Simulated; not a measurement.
**What other settings do to the phonons of SrBeBrN (built on the sites of a database entry of Sr2BrN)**

Aim: a phonon run on SrBeBrN (built on the sites of a database entry of Sr2BrN) at the usual settings, then tests of other inputs against it.

Program: an electronic-structure code. Level of theory: DFT PBEsol, scalar-relativistic, plane waves, PAW. Results are calculated unless marked as measured.

The structure was built from a prototype and need not be the compound's stable phase.

## Step 1: The structure

Symmetry: R3m, No. 160, trigonal system. The conventional cell has a = 3.376 Å, b = 3.376 Å, c = 19.809 Å, α = 90.00°, β = 90.00°, γ = 120.00°. Nearest to Sr lie 3 N at 2.50 Å and 3 Be at 2.89 Å and 3 Br at 3.01 Å. Nearest to Be lie 3 N at 2.03 Å. Br has 3 Be at 2.92 Å and 3 Sr at 3.01 Å nearest. Nearest to N lie 3 Be at 2.03 Å and 3 Sr at 2.50 Å. Farther neighbours and most contacts between anions are not listed.

Coordinates:

```cif
data_structure
_symmetry_space_group_name_H-M 'R3m:H'
_symmetry_Int_Tables_number 160
_cell_length_a 3.3761
_cell_length_b 3.3761
_cell_length_c 19.8095
_cell_angle_alpha 90.000
_cell_angle_beta 90.000
_cell_angle_gamma 120.000
_cell_volume 195.54
loop_
_atom_site_label
_atom_site_type_symbol
_atom_site_symmetry_multiplicity
_atom_site_Wyckoff_symbol
_atom_site_fract_x
_atom_site_fract_y
_atom_site_fract_z
_atom_site_occupancy
Sr1 Sr 3 a 0.66667 0.33333 0.10722 1
Be1 Be 3 a 0.00000 0.00000 0.21479 1
Br1 Br 3 a 0.66667 0.33333 0.32486 1
N1 N 3 a 0.33333 0.66667 0.18646 1
```

## Step 2: Modes at Γ

The cell comes from relaxations at this level that are not shown. The zone centre comes first: it holds the modes that light can see, as far as symmetry allows. The response to a homogeneous field gives the Born charges and the dielectric tensor, and its change with displacement the Raman tensors.

input.yaml reads:

```yaml
crystal:
  lattice:
    - [1.6880408767, 0.9745891326, 6.6031550271]
    - [-1.6880408767, 0.9745891326, 6.6031550271]
    - [0.0, -1.949183431, 6.6031542647]
  atoms:
    - { symbol: Sr, position: [0.2261144298, 0.2261144298, 0.2261144298] }
    - { symbol: Be, position: [0.7852056355, 0.7852056355, 0.7852056355] }
    - { symbol: Br, position: [0.0084713739, 0.0084713739, 0.0084713739] }
    - { symbol: "N", position: [0.4802085609, 0.4802085609, 0.4802085609] }
kpoints:
  mp_grid: { grid: [9, 9, 9] }
hamiltonian:
  xc: pbesol
scf:
  occupations: { method: fixed }
output:
  eigenvalues: true
phonons:
  method: dfpt
  dielectric: true
  rigid_motions: translations
  raman: true
```

Started as:

```
dft run input.yaml --threads 8 --pin off --max-ram 14336MiB --backend cpu --events-out ev --progress --plain --runs-dir out
```

Numbers of over 12 decimals in the logs are rounded to 6 here.

The log of the run:

```text
Engine: dft, aarch64-unknown-linux-gnu
Pseudopotentials: kind: paw
Pseudopotential: Sr, paw, valence charge 10, recommended cutoff 420 eV (normal), Sr.paw
Pseudopotential: Be, paw, valence charge 2, recommended cutoff 420 eV (normal), Be.paw
Pseudopotential: Br, paw, valence charge 7, recommended cutoff 420 eV (normal), Br.paw
Pseudopotential: N, paw, valence charge 5, recommended cutoff 420 eV (normal), N.paw
Functional definition: PBEsol
  exchange = pbesol_x
  correlation = pbesol_c
Crystal: 4 atoms, lattice volume = 65.179 Å³
Basis set: ecut = 420 eV, 1271 PW (Γ), exchange–correlation on 96×96×96 points (8 copies of the dense FFT grid, shifted against one another)
Bands: 16, of which v1, the nominal top of the filled ones, is band 12 counted from 1 (11 counted from 0)
Symmetry: 6 space group operations
k-points: 205 of 729 (irreducible under 2 space group operations, time reversal used)
Non-local potential: Sr, projectors of the file, l = 0: 3, l = 1: 2, l = 2: 2
Non-local potential: Be, projectors of the file, l = 0: 2, l = 1: 2, l = 2: 1
Non-local potential: Br, projectors of the file, l = 0: 2, l = 1: 2, l = 2: 2
Non-local potential: N, projectors of the file, l = 0: 2, l = 1: 2, l = 2: 1
PAW form: soft (Blöchl's): semilocal exchange-correlation on the pseudo side does not see the compensation charge
PAW frozen core: Sr, regenerated for the run's functional, and the local potential with it (the file was generated under x = pbe(κ = 0.804, μ = 0.219515), c = pbe(β = 0.066725))
PAW frozen core: Be, regenerated for the run's functional, and the local potential with it (the file was generated under x = pbe(κ = 0.804, μ = 0.219515), c = pbe(β = 0.066725))
PAW frozen core: Br, regenerated for the run's functional, and the local potential with it (the file was generated under x = pbe(κ = 0.804, μ = 0.219515), c = pbe(β = 0.066725))
PAW frozen core: N, regenerated for the run's functional, and the local potential with it (the file was generated under x = pbe(κ = 0.804, μ = 0.219515), c = pbe(β = 0.066725))
PAW one-centre angular grid: Sr, 110 points (default); XC on 64 Gauss nodes
PAW one-centre angular grid: Be, 110 points (default); XC on 64 Gauss nodes
PAW one-centre angular grid: Br, 110 points (default); XC on 64 Gauss nodes
PAW one-centre angular grid: N, 110 points (default); XC on 64 Gauss nodes
Initial density: superposition of atomic densities (neutral atoms: chi_scale 0, normalization atom), corrected by the library's trained network
Initial wavefunctions: pseudopotential atomic-orbital guess
Functional: x = pbesol(κ = 0.804, μ = 0.123457), c = pbesol(β = 0.046)
SCF iter   1: F=—  HF=-6700.240887 eV  |F-HF|=—  |Δ(HF+E_count)|=         —  Δρ=9.82e-3  dr2=1.01e-1  ethr=1.77e-3  ⟨swp⟩=6.8  Hψ=19646  notcnv=0  defer=355
preconditioner: auto → none  [insulator: Δε(μ)=1.630 eV  Ē_g=12.517 eV  n_scr=16 (ndim 8)  ℏωp=21.6 eV  f_vac=0.000  ε∞_Penn≈4.0]
SCF iter   2: F=—  HF=-6700.251857 eV  |F-HF|=—  |Δ(HF+E_count)|=   1.10e-2  Δρ=1.15e-2  dr2=1.58e-1  ethr=4.21e-4  ⟨swp⟩=2.8  Hψ=6993  notcnv=0  defer=410
SCF iter   3: F=—  HF=-6700.221344 eV  |F-HF|=—  |Δ(HF+E_count)|=   3.05e-2  Δρ=2.13e-3  dr2=4.63e-3  ethr=4.21e-4  ⟨swp⟩=2.1  Hψ=4703  notcnv=0  defer=410
SCF iter   4: F=—  HF=-6700.220679 eV  |F-HF|=—  |Δ(HF+E_count)|=   6.65e-4  Δρ=3.99e-4  dr2=9.60e-5  ethr=1.93e-5  ⟨swp⟩=3.1  Hψ=5867  notcnv=0  defer=410
SCF iter   5: F=—  HF=-6700.220692 eV  |F-HF|=—  |Δ(HF+E_count)|=   1.28e-5  Δρ=1.70e-4  dr2=1.84e-5  ethr=4.00e-7  ⟨swp⟩=2.3  Hψ=5411  notcnv=0  defer=405
SCF iter   6: F=—  HF=-6700.220692 eV  |F-HF|=—  |Δ(HF+E_count)|=   6.77e-8  Δρ=7.82e-5  dr2=9.22e-6  ethr=7.65e-8  ⟨swp⟩=2.1  Hψ=5527  notcnv=0  defer=318
SCF iter   7: F=—  HF=-6700.220693 eV  |F-HF|=—  |Δ(HF+E_count)|=   1.01e-6  Δρ=3.65e-5  dr2=1.87e-6  ethr=3.84e-8  ⟨swp⟩=2.2  Hψ=4348  notcnv=0  defer=67
SCF iter   8: F=—  HF=-6700.220639 eV  |F-HF|=—  |Δ(HF+E_count)|=   5.35e-5  Δρ=9.27e-6  dr2=1.31e-7  ethr=7.80e-9  ⟨swp⟩=2.0  Hψ=4115  notcnv=0  defer=27
SCF iter   9: F=—  HF=-6700.220639 eV  |F-HF|=—  |Δ(HF+E_count)|=   1.72e-8  Δρ=1.43e-6  dr2=1.63e-9  ethr=5.47e-10  ⟨swp⟩=2.1  Hψ=4571  notcnv=0  defer=27
SCF iter  10: F=-6700.220639 eV  HF=-6700.220639 eV  |F-HF|=4.09e-11  |Δ(HF+E_count)|=  7.91e-11  Δρ=2.35e-7  dr2=5.86e-11  ethr=1.00e-12  ⟨swp⟩=9.9  Hψ=29292  notcnv=0
SCF 1 converged in 10 iterations: F = -6700.220639 eV  dr2 = 5.86e-11
  greatest PAW one-centre occupation: 0.987 electrons in one spin orbital (limit 2), on the Sr atom at site 0 (counted from 0), in its partial waves of l = 0
NSCF: frozen V_eff on 10 k-points
DFPT response loops at Γ: preconditioner auto → Resta (q_TF=auto, 2.310 Å⁻¹)  ε∞=5.9 (no band partly filled); β = 1.00, the filter's whole step (`scf.mixing.beta` (0.50) is not read by the response loops at its default; to damp them type it under 1.00, their step now; it binds the ground state too); Broyden in place of MSR1
── the response to a field inside a basis, on 10×10×10 k-points: an SCF that follows is theirs, and a resumed run solves both again ──
Bands: 13, of which v1, the nominal top of the filled ones, is band 12 counted from 1 (11 counted from 0)
k-points: 110
Initial density: handed on by an earlier stage of this run
Initial wavefunctions: pseudopotential atomic-orbital guess (no wavefunctions were taken with the density)
Eigensolver: Dense (110 Hₖ)
SCF iter   1: F=—  HF=-6700.219529 eV  |F-HF|=—  |Δ(HF+E_count)|=         —  Δρ=1.62e-4  dr2=3.38e-6  ethr=1.00e-1
preconditioner: auto → none  [insulator: Δε(μ)=1.679 eV  Ē_g=10.617 eV  n_scr=16 (ndim 8)  ℏωp=21.6 eV  f_vac=0.000  ε∞_Penn≈5.1]
SCF iter   2: F=—  HF=-6700.219531 eV  |F-HF|=—  |Δ(HF+E_count)|=   2.63e-6  Δρ=8.14e-5  dr2=2.37e-6  ethr=1.41e-8
SCF iter   3: F=—  HF=-6700.219532 eV  |F-HF|=—  |Δ(HF+E_count)|=   6.79e-7  Δρ=5.87e-5  dr2=1.71e-6  ethr=9.87e-9
SCF iter   4: F=—  HF=-6700.219532 eV  |F-HF|=—  |Δ(HF+E_count)|=  9.28e-11  Δρ=8.45e-6  dr2=9.44e-8  ethr=7.13e-9
SCF iter   5: F=—  HF=-6700.219532 eV  |F-HF|=—  |Δ(HF+E_count)|=   7.99e-9  Δρ=3.71e-6  dr2=3.52e-9  ethr=3.93e-10
SCF iter   6: F=—  HF=-6700.219532 eV  |F-HF|=—  |Δ(HF+E_count)|=   1.98e-9  Δρ=5.61e-7  dr2=1.18e-10  ethr=1.46e-11
SCF iter   7: F=-6700.219532 eV  HF=-6700.219532 eV  |F-HF|=0.00e0  |Δ(HF+E_count)|=  2.91e-11  Δρ=9.09e-8  dr2=5.53e-12  ethr=1.00e-12
SCF 1 converged in 7 iterations: F = -6700.219532 eV  dr2 = 5.53e-12
DFPT response loops at Γ: preconditioner auto → Resta (q_TF=auto, 2.310 Å⁻¹)  ε∞=6.0 (no band partly filled); β = 1.00, the filter's whole step (`scf.mixing.beta` (0.50) is not read by the response loops at its default; to damp them type it under 1.00, their step now; it binds the ground state too); Broyden in place of MSR1
DFPT response loops at Γ: mixed as the last ones told, above
SCF converged after 10 iterations
Free energy (F): -6700.220639 eV
Harris-Foulkes:  -6700.220639 eV  (|F-HF|=4.09e-11)
Internal energy: -6700.220639 eV  (E = F + TS)
E sigma→0 (E₀):  -6700.220639 eV
Fermi energy:    7.817932 eV
--- Per-component energies (eV) ---
  E_band       = -53.240588
  E_kinetic    = 529.147579
  E_local      = -1007.320411  (includes V_loc(G=0)·N_el)
  E_nonlocal   = 323.917722
  E_hartree    = 268.898919
  E_xc         = -513.743184
  E_vxc        = -364.201735  (∫ρ·V_xc dr)
  E_paw        = -5026.032674  (= ΣΔE_a)
  E_vpaw       = -72.581729  (= ΣTr[D̂ρ^β])
  E_aug_tail   = 0.000087  (compensation charges beyond the density's cutoff)
  E_ewald      = -1275.352926
  E_core_change = 0.264248  (= ΣΔE_core)
  E_smearing   = -0.000000  (= −TS)
  E_closure    = 0.000000  (closes the sum)
  Σ components = -6700.220639   (vs F -6700.220639, Δ=0.00e0)
--- Band table (eV; the first three rows and the last of 205) ---
  k-point 0: bands = [... 8 lower, 7.0357, 7.2677, 7.8179, 7.8179, 9.7699, 12.2913, 13.2562, 13.2562]
  k-point 1: bands = [... 8 lower, 6.9094, 7.0273, 7.2827, 7.7039, 10.2242, 12.2537, 12.7796, 13.4889]
  k-point 2: bands = [... 8 lower, 5.6634, 6.5707, 7.1295, 7.4810, 10.7546, 11.6368, 13.4273, 13.8099]
  k-point 204: bands = [... 8 lower, 6.7061, 6.9927, 7.1249, 7.6051, 11.2883, 12.2551, 12.7626, 13.5624]
--- Phonons (Γ-DFPT): 8 representative perturbations + reference, on 205 of 729 k-points (Σ response iterations 24) ---
  k mesh reduced under 2 symmetry operations, with k and −k counted as one. Each operation leaves every solved perturbation unchanged. A smaller set is not considered because the run solves the response to a homogeneous field
  ASR residual: 4.792e-4 → 0.000e0 eV/Å²; symmetrization residual: 1.285e-4 eV/Å²
  ASR residual per site (eV/Å²): 4.79e-4 4.25e-4 2.06e-4 1.37e-4
  Γ frequencies (cm⁻¹): 0.00 0.00 0.00 48.82 48.82 130.44 130.44 144.85 301.41 301.41 377.44 576.53
  ε∞ (high-frequency dielectric tensor):
        6.204248     0.000000    -0.000000
        0.000000     6.204248    -0.000000
       -0.000000    -0.000000     6.481004
  ε⁰ (static dielectric tensor: ions relaxed, cell fixed):
      104.949245    -0.000000     0.000000
       -0.000000   104.949245     0.000023
        0.000000     0.000023    16.645519
  ε⁰ − ε∞ (ionic part):
       98.744997    -0.000000     0.000000
       -0.000000    98.744997     0.000023
        0.000000     0.000023    10.164515
  softest optical mode at Γ: 48.82 cm⁻¹; the repairs (sum rule, projections) moved no ω² at Γ by more than (7.70 cm⁻¹)²
  Born effective charges Z* (e; rows j = field, columns β = displacement):
    site 0:
         2.28141    0.00000   -0.00000
         0.00000    2.28141   -0.00000
        -0.00000   -0.00000    2.72866
    site 1:
         2.13999    0.00000   -0.00000
         0.00000    2.13999    0.00000
        -0.00000    0.00000    2.00949
    site 2:
        -1.31465   -0.00000    0.00000
        -0.00000   -1.31465    0.00000
         0.00000    0.00000   -2.18448
    site 3:
        -3.10675   -0.00000    0.00000
        -0.00000   -3.10675   -0.00000
         0.00000   -0.00000   -2.55368
  Z* charge neutrality: 2.125e-3 e pre-enforcement
  solved inside a basis spanned on kpoints, on 10×10×10 k-points transformed towards the longest dipole: ε∞ is read to err by 2.1e-2, Z* by 1.4e-2 e (field_mesh: kpoints solves on kpoints); Z* is corrected for what the basis lacks
  Raman tensors (in the event stream and the table raman_tensors.tsv): an entry may err by 2.7e-1 Å², one of the second-order susceptibility by 5.8e-1 pm/V (basis, points and sum rule); their sum over the sites missed zero by 8.032e-4 Å² ahead of its enforcement
  optical modes at Γ without the LO–TO term, one row a degenerate level:
      ω (cm⁻¹)  modes    IR ((D/Å)²/amu)  static Raman (Å⁴/amu)  depolarisation
         48.82      2            11.8729                22.3596           0.750
        130.44      2            11.2247                50.7438           0.750
        144.85      1             5.0549                12.5461           0.003
        301.41      2            35.8834                23.3414           0.750
        377.44      1             2.8583               552.9341           0.098
        576.53      1            16.5035                72.6225           0.001
  optical modes at Γ + LO–TO along q̂ = [1.0000, 0.0000, 0.0000]:
      ω (cm⁻¹)  modes    IR ((D/Å)²/amu)  static Raman (Å⁴/amu)  depolarisation
         48.82      1             5.9365                11.1798           0.750
         90.06      1             0.1413                 1.0033           0.750
        130.44      1             5.6124                25.3719           0.750
        144.85      1             5.0549                12.5461           0.003
        185.54      1             1.2011                 4.6466           0.750
        301.41      1            17.9417                11.6707           0.750
        377.44      1             2.8583               552.9341           0.098
        472.50      1            28.1482                70.8255           0.750
        576.53      1            16.5035                72.6225           0.001
  optical modes at Γ + LO–TO along q̂ = [0.0000, 1.0000, 0.0000]:
      ω (cm⁻¹)  modes    IR ((D/Å)²/amu)  static Raman (Å⁴/amu)  depolarisation
         48.82      1             5.9365                11.1798           0.750
         90.06      1             0.1413                 1.0033           0.750
        130.44      1             5.6124                25.3719           0.750
        144.85      1             5.0549                12.5461           0.003
        185.54      1             1.2011                 4.6466           0.750
        301.41      1            17.9417                11.6707           0.750
        377.44      1             2.8583               552.9341           0.098
        472.50      1            28.1482                70.8255           0.750
        576.53      1            16.5035                72.6225           0.001
  optical modes at Γ + LO–TO along q̂ = [0.0000, 0.0000, 1.0000]:
      ω (cm⁻¹)  modes    IR ((D/Å)²/amu)  static Raman (Å⁴/amu)  depolarisation
         48.82      2            11.8729                22.3596           0.750
        130.44      2            11.2247                50.7438           0.750
        197.27      1             2.4246                41.4994           0.170
        301.41      2            35.8834                23.3414           0.750
        392.15      1             1.6988               487.6118           0.065
        653.01      1            20.2933               304.7361           0.067
```

The job ended after 2.1 min (8 threads of Arm Neoverse V2, shared host; peak memory 2.2 GiB).

Numbers from this step:

* gap on the k-mesh: 1.717 eV
* volume per atom: 16.29 Å³
* sum-rule residual before enforcement: 4.79e-4 eV/Å²
* miss of the charge sum rule: 0.002125 e
* estimated error of the dielectric tensor: 0.02086
* estimated error of the Born charges: 0.01413 e
* point group: 3m
* highest optical mode at the zone centre (no LO-TO term): 576.5 cm⁻¹
* lowest optical zone-centre mode: 48.82 cm⁻¹
* mean high-frequency dielectric constant: 6.296
* largest Born charge (third of the trace): -2.922 e
* mean static dielectric constant: 75.51
* top of the zone-centre spectrum with the field: 653.0 cm⁻¹

Without the LO-TO term. Patterns of degenerate modes are one choice out of their space. The modes at Γ (shares of kinetic energy by element, %):

| mode | frequency (cm⁻¹) | symmetry | Sr % | Be % | Br % | N % |
| --- | --- | --- | --- | --- | --- | --- |
| 1 | 0.0 | acoustic | 46 | 5 | 42 | 7 |
| 2 | 0.0 | acoustic | 46 | 5 | 42 | 7 |
| 3 | 0.0 | acoustic | 46 | 5 | 42 | 7 |
| 4 | 48.8 | E | 16 | 35 | 46 | 2 |
| 5 | 48.8 | E | 16 | 35 | 46 | 2 |
| 6 | 130.4 | E | 27 | 60 | 12 | 2 |
| 7 | 130.4 | E | 27 | 60 | 12 | 2 |
| 8 | 144.8 | A1 | 37 | 6 | 56 | 1 |
| 9 | 301.4 | E | 11 | 0 | 0 | 89 |
| 10 | 301.4 | E | 11 | 0 | 0 | 89 |
| 11 | 377.4 | A1 | 15 | 19 | 1 | 66 |
| 12 | 576.5 | A1 | 2 | 71 | 1 | 26 |

Displacements in mode 5 (48.8 cm⁻¹), the largest set to 1:
```
Sr1 -0.22  0.00  0.00
Be2 -1.00 -0.02  0.00
Br3  0.38  0.01  0.00
N4  -0.19  0.00  0.00
```

Displacements in mode 11 (377.4 cm⁻¹), the largest set to 1:
```
Sr1  0.00  0.00 -0.19
Be2  0.00  0.00  0.67
Br3  0.00  0.00 -0.04
N4   0.00  0.00  1.00
```

Before it was imposed, the acoustic sum rule was missed by 4.8e-4 eV/Å² and the charge sum rule by 0.0021 e. Small misses are needed for a sound result but don't prove that mesh and cutoff are converged. The lowest optical mode is real, 48.8 cm⁻¹.

[end of part 1 of 2]

[Logs are printed without paths, hosts, clocks, repeated set-up lines and the standing remarks that a program may print on its own settings, such as how far it seeks lower states.]

[Hosts, paths, dates, database ids (printed as entryN), source tags and the programs' standing remarks are cut or masked in the printed files.]
